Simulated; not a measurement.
# AlGaP2 (zincblende [001] superlattice) (P-4m2): the gap up the ladder of methods

What gap does each level of theory give for AlGaP2 (zincblende [001] superlattice) (P-4m2), and in what time?

Program: an electronic-structure code. Level of theory: density functionals, hybrids and G0W0, plane waves, PAW. Results are calculated unless marked as measured.

The structure was built from a prototype and need not be the compound's stable phase.

### Step 1. The structure

The structure is tetragonal, space group P-4m2 (No. 115). Conventional cell: a = 3.831 Å, b = 3.831 Å, c = 10.812 Å, α = 90.00°, β = 90.00°, γ = 90.00°. Nearest to Ga lie 4 P at 2.34 Å. Nearest to P lie 4 Ga at 2.34 Å. Nearest to P lie 2 Ga at 2.34 Å and 2 Al at 2.35 Å. Al has 4 P at 2.35 Å nearest. P has 4 Al at 2.35 Å nearest. It derives from GaP. Farther neighbours are not listed.

Coordinates:

```cif
data_structure
_symmetry_space_group_name_H-M 'P 1'
_symmetry_Int_Tables_number 1
_cell_length_a 3.8307
_cell_length_b 3.8307
_cell_length_c 10.8117
_cell_angle_alpha 90.000
_cell_angle_beta 90.000
_cell_angle_gamma 90.000
_cell_volume 158.65
loop_
_atom_site_label
_atom_site_type_symbol
_atom_site_fract_x
_atom_site_fract_y
_atom_site_fract_z
_atom_site_occupancy
Ga1 Ga 0.00000 0.00000 0.06342 1
P2 P 0.50000 0.00000 0.18748 1
Ga3 Ga 0.50000 0.50000 0.31154 1
P4 P 0.00000 0.50000 0.43609 1
Al5 Al 0.00000 0.00000 0.56159 1
P6 P 0.50000 0.00000 0.68748 1
Al7 Al 0.50000 0.50000 0.81337 1
P8 P 0.00000 0.50000 0.93888 1
```

The structure was relaxed with LDA. The runs that relaxed it are not among those shown. The default PAW set here is soft_2. Its files were made with PBE.

### Step 2. LDA on the 6×6×2 mesh

Levels along a band path and on the mesh show where this functional puts the band edges.

This step: DFT, LDA, plane waves, PAW.

input.yaml

```yaml
crystal:
  lattice:
    - [3.830688335, 0.0, 0.0]
    - [0.0, 3.8306877183, 0.0]
    - [0.0, 0.0, 10.8117219548]
  atoms:
    - { symbol: Ga, position: [0.0, 0.0, 0.063424215] }
    - { symbol: P, position: [0.5, 0.0, 0.1874828193] }
    - { symbol: Ga, position: [0.5, 0.5, 0.3115414395] }
    - { symbol: P, position: [0.0, 0.5, 0.4360864885] }
    - { symbol: Al, position: [0.0, 0.0, 0.5615949064] }
    - { symbol: P, position: [0.5, 0.0, 0.6874827662] }
    - { symbol: Al, position: [0.5, 0.5, 0.813370676] }
    - { symbol: P, position: [0.0, 0.5, 0.9388790931] }
kpoints:
  mp_grid: { grid: [6, 6, 2] }
  band_path:
    path:
      - [[0.0, 0.0, 0.0], [0.0, 0.5, 0.0], [0.5, 0.5, 0.0], [0.0, 0.0, 0.0], [0.0, 0.0, 0.5], [0.0, 0.5, 0.5], [0.5, 0.5, 0.5], [0.0, 0.0, 0.5]]
      - [[0.0, 0.5, 0.0], [0.0, 0.5, 0.5]]
      - [[0.5, 0.5, 0.0], [0.5, 0.5, 0.5]]
    npoints: 10
hamiltonian:
  xc: lda
scf:
  occupations: { method: fermi_dirac, width: 0.02 }
  n_extra_bands: 6
output:
  eigenvalues: true
  write_density: true
  write_potential: true
  elf: true
  volumetric_format: npy
```

Started as:

```console
> dft run input.yaml --threads 3 --pin off --max-ram 92160MiB --backend cuda --events-out ev --progress --plain --runs-dir out --devices 1 --max-vram 13GiB  # rebuilt from the run's record
```

Numbers of over 12 decimals in the logs are rounded to 6 here.

Log:

```text
scf.n_extra_bands = 6 over 26 filled bands (N_el = 52.0): the run solves 32 bands
GPUs: using 1 of 1 available (devices: 1).
Engine: dft, x86_64-unknown-linux-gnu
Pseudopotentials: kind: paw
Pseudopotential: Ga, paw, valence charge 13, recommended cutoff 420 eV (normal), Ga.paw
Pseudopotential: P, paw, valence charge 5, recommended cutoff 420 eV (normal), P.paw
Pseudopotential: Al, paw, valence charge 3, recommended cutoff 420 eV (normal), Al.paw
Functional definition: SPW92
  exchange = slater_x
  correlation = pw_c
device memory: the entry about to start is reckoned to put 1.7 GiB on a device that reports 37.4 GiB free (of which the cap on the GPU budget leaves the run 13.0 GiB)
GPU FFT provider: cuFFT
GPU libraries: cuBLAS 13.8.2, cuFFT 12.4.0, cuSOLVER 12.3.4
Crystal: 8 atoms, lattice volume = 158.653 Å³
Basis set: ecut = 420 eV, 3061 PW (Γ)
Bands: 32, of which v1, the nominal top of the filled ones, is band 26 counted from 1 (25 counted from 0)
Symmetry: 8 space group operations
Space group: P-4m2 (ITA 115), of the structure as read, at distance tolerance 5.4e-5 Å
k-points: 20 of 72
Non-local potential: Ga, projectors of the file, l = 0: 2, l = 1: 2, l = 2: 3, l = 3: 1
Non-local potential: P, projectors of the file, l = 0: 2, l = 1: 2, l = 2: 2
Non-local potential: Al, projectors of the file, l = 0: 2, l = 1: 2, l = 2: 1
PAW form: soft (Blöchl's): semilocal exchange-correlation on the pseudo side does not see the compensation charge
PAW frozen core: Ga, regenerated for the run's functional, and the local potential with it (the file was generated under x = pbe(κ = 0.804, μ = 0.219515), c = pbe(β = 0.066725))
PAW frozen core: P, regenerated for the run's functional, and the local potential with it (the file was generated under x = pbe(κ = 0.804, μ = 0.219515), c = pbe(β = 0.066725))
PAW frozen core: Al, regenerated for the run's functional, and the local potential with it (the file was generated under x = pbe(κ = 0.804, μ = 0.219515), c = pbe(β = 0.066725))
PAW one-centre angular grid: Ga, 590 points (default); XC on 64 Gauss nodes
PAW one-centre angular grid: P, 110 points (default); XC on 64 Gauss nodes
PAW one-centre angular grid: Al, 110 points (default); XC on 64 Gauss nodes
Initial density: superposition of atomic densities (neutral atoms: chi_scale 0, normalization atom), corrected by the library's trained network
Initial wavefunctions: pseudopotential atomic-orbital guess
GPU buffer pool allocated for 54675 grid points (all kernels)
GPU transforms: local potential and band sums: pruned to the plane-wave sphere, on 25×25×75
Functional: x = slater, c = lda
SCF iter   1: F=—  HF=-11347.598381 eV  |F-HF|=—  |Δ(HF+E_count)|=         —  Δρ=5.68e-3  dr2=5.79e-2  ethr=1.77e-3  ⟨swp⟩=9.2  Hψ=3365  notcnv=0
preconditioner: auto → Resta (q_TF=auto, 2.265 Å⁻¹)  ε∞=4.2  [insulator: Δε(μ)=1.347 eV  Ē_g=11.951 eV  σ=0.020 eV  W_gap=1.00  n_scr=26 (ndim 8)  ℏωp=21.3 eV  f_vac=0.000  D(μ)=0.00/eV (n_scr^D=0)  ε∞_Penn≈4.2]
SCF iter   2: F=—  HF=-11347.586238 eV  |F-HF|=—  |Δ(HF+E_count)|=   1.21e-2  Δρ=2.82e-3  dr2=1.10e-2  ethr=1.11e-4  ⟨swp⟩=2.8  Hψ=1102  notcnv=0  defer=40
SCF iter   3: F=—  HF=-11347.583610 eV  |F-HF|=—  |Δ(HF+E_count)|=   2.63e-3  Δρ=5.97e-4  dr2=7.33e-4  ethr=2.12e-5  ⟨swp⟩=2.3  Hψ=941  notcnv=0  defer=40
SCF iter   4: F=—  HF=-11347.583543 eV  |F-HF|=—  |Δ(HF+E_count)|=   6.69e-5  Δρ=1.78e-4  dr2=5.55e-5  ethr=1.41e-6  ⟨swp⟩=2.0  Hψ=1115  notcnv=0  defer=40
SCF iter   5: F=—  HF=-11347.583577 eV  |F-HF|=—  |Δ(HF+E_count)|=   3.44e-5  Δρ=7.35e-5  dr2=9.35e-6  ethr=1.07e-7  ⟨swp⟩=2.0  Hψ=1168  notcnv=0  defer=40
SCF iter   6: F=—  HF=-11347.583572 eV  |F-HF|=—  |Δ(HF+E_count)|=   5.14e-6  Δρ=2.80e-5  dr2=1.19e-6  ethr=1.80e-8  ⟨swp⟩=2.0  Hψ=1123  notcnv=0  defer=40
SCF iter   7: F=-11347.583572 eV  HF=-11347.583572 eV  |F-HF|=1.19e-8  |Δ(HF+E_count)|=   3.76e-8  Δρ=6.28e-6  dr2=7.21e-8  ethr=1.92e-10  ⟨swp⟩=8.9  Hψ=2673  notcnv=0
SCF 1 converged in 7 iterations: F = -11347.583572 eV  dr2 = 7.21e-8
[...]
device memory: the entry about to start is reckoned to put 1.8 GiB on a device that reports 37.4 GiB free (of which the cap on the GPU budget leaves the run 13.0 GiB)
NSCF: frozen V_eff on 93 k-points
SCF converged after 7 iterations
Free energy (F): -11347.583572 eV
Harris-Foulkes:  -11347.583572 eV  (|F-HF|=1.19e-8)
Internal energy: -11347.583572 eV  (E = F + TS)
E sigma→0 (E₀):  -11347.583572 eV
Fermi energy:    6.812923 eV
--- Per-component energies (eV) ---
  E_band       = -127.043877
  E_kinetic    = 564.415919
  E_local      = -5988.137608  (includes V_loc(G=0)·N_el)
  E_nonlocal   = 1017.853788
  E_hartree    = 2785.061937
  E_xc         = -463.045085
  E_vxc        = -421.893901  (∫ρ·V_xc dr)
  E_paw        = -6873.097022  (= ΣΔE_a)
  E_vpaw       = -869.411414  (= ΣTr[D̂ρ^β])
  E_aug_tail   = -0.000233  (compensation charges beyond the density's cutoff)
  E_ewald      = -2394.673065
  E_core_change = 4.037799  (= ΣΔE_core)
  E_smearing   = -0.000000  (= −TS)
  E_closure    = -0.000000  (closes the sum)
  Σ components = -11347.583572   (vs F -11347.583572, Δ=0.00e0)
--- Band table (eV; the first three rows and the last of 20) ---
  k-point 0: bands = [... 22 lower, 4.5674, 6.1168, 6.1192, 6.1192, 7.5125, 8.0010, 8.2502, 8.5601, ... 2 higher]
  k-point 1: bands = [... 22 lower, 5.3793, 5.3793, 5.6689, 5.6689, 7.6043, 7.9216, 8.5189, 8.5859, ... 2 higher]
  k-point 2: bands = [... 22 lower, 4.6924, 4.7345, 5.5241, 6.0337, 7.9480, 8.9409, 9.0405, 9.5730, ... 2 higher]
  k-point 19: bands = [... 22 lower, 3.1409, 3.1702, 3.2334, 3.2896, 8.3494, 8.6357, 8.7247, 9.0159, ... 2 higher]
```

Elapsed: 7.8 s, on 1 × NVIDIA H100 80GB HBM3 (shared by 6 runs) with 3 threads of AMD EPYC 7R13 (Zen 3), shared host; peak memory 0.94 GiB.

In the SCF lines HF is the Harris–Foulkes energy and dr2 the Hartree energy of the density residual, in eV; the loop may stop once dr2 is under the threshold and the program's other checks hold. Hψ counts applications of the Hamiltonian.

This step gave:

- filled bands: 26
- gap: 1.374 eV
- valence top at: Γ
- conduction bottom at: M
- least direct gap: 1.393 eV

Over mesh and path the gap is 1.374 eV, from k = Γ to k = (0.500, 0.500, 0.000). The least direct gap found is 1.393 eV, at k = Γ.

### Step 3. LDA+SOC on the 6×6×2 mesh

This run has two-component orbitals with spin-orbit coupling.

This step: DFT, LDA with spin-orbit coupling, plane waves, PAW.

input.yaml, the sections that differ from step 2:

```yaml
kpoints:
  mp_grid: { grid: [6, 6, 2] }
  band_path:
    path:
      - [0.0, 0.0, 0.0]
      - [0.0, 0.5, 0.0]
      - [0.5, 0.5, 0.0]
      - [0.0, 0.0, 0.5]
      - [0.0, 0.5, 0.5]
      - [0.5, 0.5, 0.5]
    npoints: 1
scf:
  occupations: { method: fixed }
  n_extra_bands: 12
magnetization:
  noncollinear: true
  spin_orbit: true
output:
  eigenvalues: true
# crystal, hamiltonian: as in step 2
```

Log:

```text
[...]
GPUs: using 1 of 1 available (devices: 1).
[...]
non-collinear run that drives no moment, with spin-orbit: no starting moment large enough to seed its density (crystal.atoms[].spin), no starting occupations that ask for one, no magnetisation constraint and no magnetic field, so the semilocal B_xc is pinned to zero
[...]
GPU FFT provider: cuFFT
GPU libraries: cuBLAS 13.8.2, cuFFT 12.4.0, cuSOLVER 12.3.4
Crystal: 8 atoms, lattice volume = 158.653 Å³
Basis set: ecut = 420 eV, 3061 PW (Γ)
Bands: 64, of which v1, the nominal top of the filled ones, is band 52 counted from 1 (51 counted from 0)
Symmetry: 8 space group operations + 8 with time reversal
[...]
k-points: 20 of 72
Projection manifold: j_resolved (fully-relativistic pseudo-atomic orbitals)
[...]
GPU buffer pool allocated for 54675 grid points (all kernels)
[...]
site 2: m = (+0.0000, +0.0000, +0.0000) μB, |m| = 0.0000 μB  (R = 0.96 Å)
  site 3: m = (+0.0000, +0.0000, +0.0000) μB, |m| = 0.0000 μB  (R = 0.97 Å)
  site 4: m = (+0.0000, +0.0000, +0.0000) μB, |m| = 0.0000 μB  (R = 0.97 Å)
  site 5: m = (+0.0000, +0.0000, +0.0000) μB, |m| = 0.0000 μB  (R = 0.97 Å)
  site 6: m = (+0.0000, +0.0000, +0.0000) μB, |m| = 0.0000 μB  (R = 0.97 Å)
  site 7: m = (+0.0000, +0.0000, +0.0000) μB, |m| = 0.0000 μB  (R = 0.97 Å)
Free energy (F): -11347.745932 eV
[...]
Internal energy: -11347.745932 eV  (E = F + TS)
E sigma→0 (E₀):  -11347.745932 eV
Fermi energy:    6.144212 eV
[...]
--- Band table (eV; the first three rows and the last of 20) ---
  k-point 0: bands = [... 48 lower, 6.1432, 6.1432, 6.1442, 6.1442, 7.5124, 7.5124, 8.0012, 8.0012, ... 8 higher]
  k-point 1: bands = [... 48 lower, 5.6502, 5.6502, 5.6885, 5.6885, 7.6042, 7.6042, 7.9214, 7.9214, ... 8 higher]
  k-point 2: bands = [... 48 lower, 5.5173, 5.5283, 6.0336, 6.0357, 7.9473, 7.9486, 8.9397, 8.9411, ... 8 higher]
  k-point 19: bands = [... 48 lower, 3.2333, 3.2333, 3.2901, 3.2901, 8.3485, 8.3485, 8.6355, 8.6355, ... 8 higher]
[key lines of the parts left out:]
SCF converged after 9 iterations
Magnetization: |M| = 0.0000 μB,  M = (+0.0000, +0.0000, +0.0000) μB
```

Wall time 5.3 s (1 × NVIDIA H100 80GB HBM3 (shared by 6 runs) with 3 threads); peak memory 0.99 GiB.

Numbers from this step:

```yaml
gap: 1.348 eV
valence_top_at: Γ
conduction_bottom_at: M
least_direct_gap: 1.368 eV
```

Over mesh and listed points the gap is 1.348 eV, from k = Γ to k = (0.500, 0.500, 0.000). The least direct gap found is 1.368 eV, at k = Γ. LDA+SOC against LDA: 1.348 − 1.374 = −0.026 eV, with the same mesh, set of files (read in its fully relativistic form for the spin-orbit run) and cutoff, and both edges at the same k points. The spin-orbit run sees mesh and listed points alone, so its gap is an upper bound: the coupling can move an edge off these points, the more so as this crystal has no centre of inversion, and the change over the zone, its sign included where it is small, is not known.

### Step 4. HSE06 on the 4×4×2 mesh

HSE06 mixes in a quarter of exact exchange at short range.

This step: DFT, HSE06, plane waves, PAW.

input.yaml, as its differences from that of step 3:

```diff
@@ -15,3 +15,3 @@
 kpoints:
-  mp_grid: { grid: [6, 6, 2] }
+  mp_grid: { grid: [4, 4, 2] }
   band_path:
@@ -26,9 +26,6 @@
 hamiltonian:
-  xc: lda
+  xc: hse06
 scf:
   occupations: { method: fixed }
-  n_extra_bands: 12
-magnetization:
-  noncollinear: true
-  spin_orbit: true
+  n_extra_bands: 6
 output:
```

Log:

```text
[...]
GPUs: using 1 of 1 available (devices: 1).
[...]
davidson cushion auto → on  (no smearing: the cushion is to keep the highest requested band from converging to the state above it; pin scf.eigensolver.cushion to override)
[...]
GPU FFT provider: cuFFT
GPU libraries: cuBLAS 13.8.2, cuFFT 12.4.0, cuSOLVER 12.3.4
Crystal: 8 atoms, lattice volume = 158.653 Å³
Basis set: ecut = 420 eV, 3061 PW (Γ)
[...]
E sigma→0 (E₀):  -11671.914125 eV
Fermi energy:    5.892074 eV
[...]
--- Band table (eV; the first three rows and the last of 12) ---
  k-point 0: bands = [... 22 lower, 4.2037, 5.8744, 5.8744, 5.8921, 8.0859, 8.6798, 9.0251, 9.2363, ... 2 higher]
  k-point 1: bands = [... 22 lower, 5.0891, 5.0891, 5.4048, 5.4048, 8.2120, 8.5364, 9.2134, 9.2825, ... 2 higher]
  k-point 2: bands = [... 22 lower, 4.4654, 4.4825, 4.6508, 5.6419, 8.8832, 9.8059, 9.8964, 10.7051, ... 2 higher]
  k-point 11: bands = [... 22 lower, 2.6714, 2.7271, 2.7925, 2.8353, 8.9456, 9.2398, 9.3350, 9.6360, ... 2 higher]
[key lines of the parts left out:]
Free energy (F): -11671.914125 eV
```

It took 20 s on 1 × NVIDIA H100 80GB HBM3 (shared by 6 runs) with 3 threads; peak memory 1.5 GiB; 25 s of CPU time.

This step gave:

```yaml
gap: 2.164 eV
valence_top_at: Γ
conduction_bottom_at: M
least_direct_gap: 2.194 eV
exact_exchange_fraction: 0.25
```

Over mesh and listed points the gap is 2.164 eV, from k = Γ to k = (0.500, 0.500, 0.000). The least direct gap found is 2.194 eV, at k = Γ. HSE06 against LDA: 2.164 − 1.374 = +0.790 eV. The runs also differ in mesh (6×6×2 and 4×4×2), so how much of this comes from the functional alone is not known.

### Step 5. G0W0@LDA, 4×4×2 mesh, 473 empty bands, screening to 120 eV

G0W0 replaces the xc potential by a self-energy built once from the orbitals of the start. Levels are corrected in the window of bands that the input names, at points of the mesh.

This step: G0W0 on LDA, plane waves, PAW.

input.yaml, as its differences from that of step 4:

```diff
@@ -16,17 +16,11 @@
   mp_grid: { grid: [4, 4, 2] }
-  band_path:
-    path:
-      - [0.0, 0.0, 0.0]
-      - [0.0, 0.5, 0.0]
-      - [0.5, 0.5, 0.0]
-      - [0.0, 0.0, 0.5]
-      - [0.0, 0.5, 0.5]
-      - [0.5, 0.5, 0.5]
-    npoints: 1
 hamiltonian:
-  xc: hse06
+  xc: lda
 scf:
   occupations: { method: fixed }
-  n_extra_bands: 6
-output:
-  eigenvalues: true
+gw:
+  n_empty_bands: 473
+  ecut_chi: 120.0
+  qp_bands: [v2, c2]
+  qp_kpoints: band_edges
+  screening: { model: contour_deformation }
```

Log:

```text
GPUs: using 1 of 1 available (devices: 1).
[...]
GPU FFT provider: cuFFT
GPU libraries: cuBLAS 13.8.2, cuFFT 12.4.0, cuSOLVER 12.3.4
Crystal: 8 atoms, lattice volume = 158.653 Å³
Basis set: ecut = 420 eV, 3061 PW (Γ)
Bands: 34, of which v1, the nominal top of the filled ones, is band 26 counted from 1 (25 counted from 0)
[... 1 set-up line as in the run before ...]
[...]
k-points: 12 of 32
[...]
1    28      7.9235    -6.9200    -3.9104   -11.1555  0.7882     8.2496     8.2485  root
[...]
11    25      3.2399   -15.2510     2.1877   -12.5819  0.7367     2.7539     2.7587  root
    11    26      3.2948   -15.1486     2.2147   -12.4032  0.7360     2.7584     2.7642  root
    11    27      8.3523    -6.0596    -3.9570   -10.2911  0.7821     8.6276     8.6267  root
    11    28      8.6394    -6.2537    -4.0276   -10.5601  0.7809     8.9191     8.9181  root
[key lines of the parts left out:]
SCF converged after 7 iterations
Free energy (F): -11347.425092 eV
Fermi energy:    6.134402 eV
```

Run time: 28 s. Hardware: 1 × NVIDIA H100 80GB HBM3 (shared by 6 runs) with 3 threads; peak memory 1.9 GiB; 44 s of CPU time.

Numbers from this step:

| Quantity | Value |
| --- | --- |
| bands summed | 499 |
| RPA ε∞ on this mesh (eigenvalues) | 9.963, 11.90, 11.90 |
| plane waves in the screening matrix | 479 |
| G0W0 gap over the corrected points | 2.042 eV |
| k of the valence top | 0, 0, 0 |
| k of the conduction bottom | -0.5, -0.5, 0 |
| starting gap on the mesh | 1.361 eV |
| Z at the valence top | 0.7632 |
| Z at the conduction bottom | 0.7908 |
| least direct G0W0 gap over the corrected points | 2.076 eV |

Over 9 of 12 irreducible mesh points the G0W0 gap is 2.042 eV, from k = Γ to k = (-0.500, -0.500, 0.000). The LDA gap of this run on the mesh is 1.361 eV. The two states that bound the G0W0 gap lie that far apart at the start, so the correction of the gap is 2.042 − 1.361 = +0.681 eV.

### Step 6. All levels together

Each gap is the least one over the points named; times are wall times on shared hosts, not benchmarks. A G0W0 time includes the run's own self-consistent start. Runs with listed points see these and the mesh alone, so an edge that moves elsewhere is missed. Rows marked * are further runs, not shown as steps, whose inputs differ from the G0W0 step on the same start in the columns given; solver thresholds can differ too. Symmetry makes (0.500, 0.500, 0.000) and (-0.500, -0.500, 0.000) one point.

| level | mesh | files, cutoff | bands summed, screening | points | gap (eV) | valence top | conduction bottom | least direct gap (eV) | time |
| --- | --- | --- | --- | --- | --- | --- | --- | --- | --- |
| LDA | 6×6×2 | soft_2 PAW, 420 eV | - | mesh and path | 1.374 | Γ | (0.500, 0.500, 0.000) | 1.393 | 7.8 s |
| LDA+SOC | 6×6×2 | soft_2 PAW, 420 eV | - | mesh and listed points | 1.348 | Γ | (0.500, 0.500, 0.000) | 1.368 | 5.3 s |
| HSE06 | 4×4×2 | soft_2 PAW, 420 eV | - | mesh and listed points | 2.164 | Γ | (0.500, 0.500, 0.000) | 2.194 | 20 s |
| G0W0@LDA* | 4×4×2 | soft_2 PAW, 420 eV | 145, 48 eV | 9 of 12 irreducible mesh points | 1.802 | Γ | (-0.500, -0.500, 0.000) | 1.828 | 11 s |
| G0W0@LDA | 4×4×2 | soft_2 PAW, 420 eV | 499, 120 eV | 9 of 12 irreducible mesh points | 2.042 | Γ | (-0.500, -0.500, 0.000) | 2.076 | 28 s |

### Step 7. Summary of results

| Item | Value |
| --- | --- |
| LDA, over mesh and path | 1.374 eV |
| LDA+SOC, over mesh and listed points | 1.348 eV |
| HSE06, over mesh and listed points | 2.164 eV |
| G0W0@LDA (499 bands, 4×4×2), over 9 of 12 irreducible mesh points | 2.042 eV |
| known limits | finite bands, screening cutoff and k mesh; no spin-orbit coupling in G0W0; d shells not analysed |

What this shows: The rows run from 1.348 eV (LDA+SOC) to 2.164 eV (HSE06). They differ in mesh, bands and screening cutoff of G0W0 and the points over which the gap was sought as well as in level, so only pairs that share these are like for like. LDA+SOC against LDA: 1.348 − 1.374 = −0.026 eV, with the same mesh, set of files (read in its fully relativistic form for the spin-orbit run) and cutoff, and both edges at the same k points. The spin-orbit run sees mesh and listed points alone, so its gap is an upper bound: the coupling can move an edge off these points, the more so as this crystal has no centre of inversion, and the change over the zone, its sign included where it is small, is not known. G0W0@LDA (499 bands, 4×4×2) moves the gap of its own start on the mesh by 2.042 − 1.361 = +0.681 eV, between the same two levels. Both edges that LDA shows over mesh and path lie at k points where levels were corrected. Levels at other points were not corrected, so a lower G0W0 gap elsewhere in the zone is not ruled out. What spin-orbit coupling does to the G0W0 levels was not computed, so no sum with the G0W0 gap is formed. For G0W0@LDA: from 145 bands and 48 eV to 499 bands and 120 eV the gap moves by 2.042 − 1.802 = +0.240 eV; bands and screening cutoff rise together, so their parts are not told apart. Two runs can't test a law of convergence, so the limit is not known. The G0W0 runs are scalar-relativistic. One-shot GW is known to converge slowly in bands for compounds with shallow d shells. The cell holds Ga; the filling of the d shell and its place against the gap were not analysed here. No pair of G0W0 runs that differ in the mesh alone is shown (4×4×2 is a supercell whose nearest images lie 15 Å apart), so the error from the mesh is not known here. G0W0 is shown with one set of atomic data (soft_2 PAW), so the error from the files is not known here.

[Paths, hosts, dates, memory and timing lines, banners, echoed tables and standing remarks are left out of the program output.]

[Logs are printed without paths, hosts, clocks, repeated set-up lines and the standing remarks that a program may print on its own settings, such as how far it seeks lower states.]

[Runs of the session that timed out or met a known fault of the program may be left out.]

[Cells called generated may have been cut or substituted from an entry of the Crystallography Open Database or the Materials Project.]

[Hosts, paths, dates, database ids (printed as entryN), source tags and the programs' standing remarks are cut or masked in the printed files.]

[Where an RPA ε∞ is given, it is that of the G0W0 mesh and is not shown converged in it. Names of k-points follow the symmetry that the program found, which can be lower than the space group named. Band edges on a path are those of the sampled points; other points can move an edge, and change direct to indirect where valleys lie close.]

[Hybrid gaps are those of their k-mesh and are not shown converged in it.]
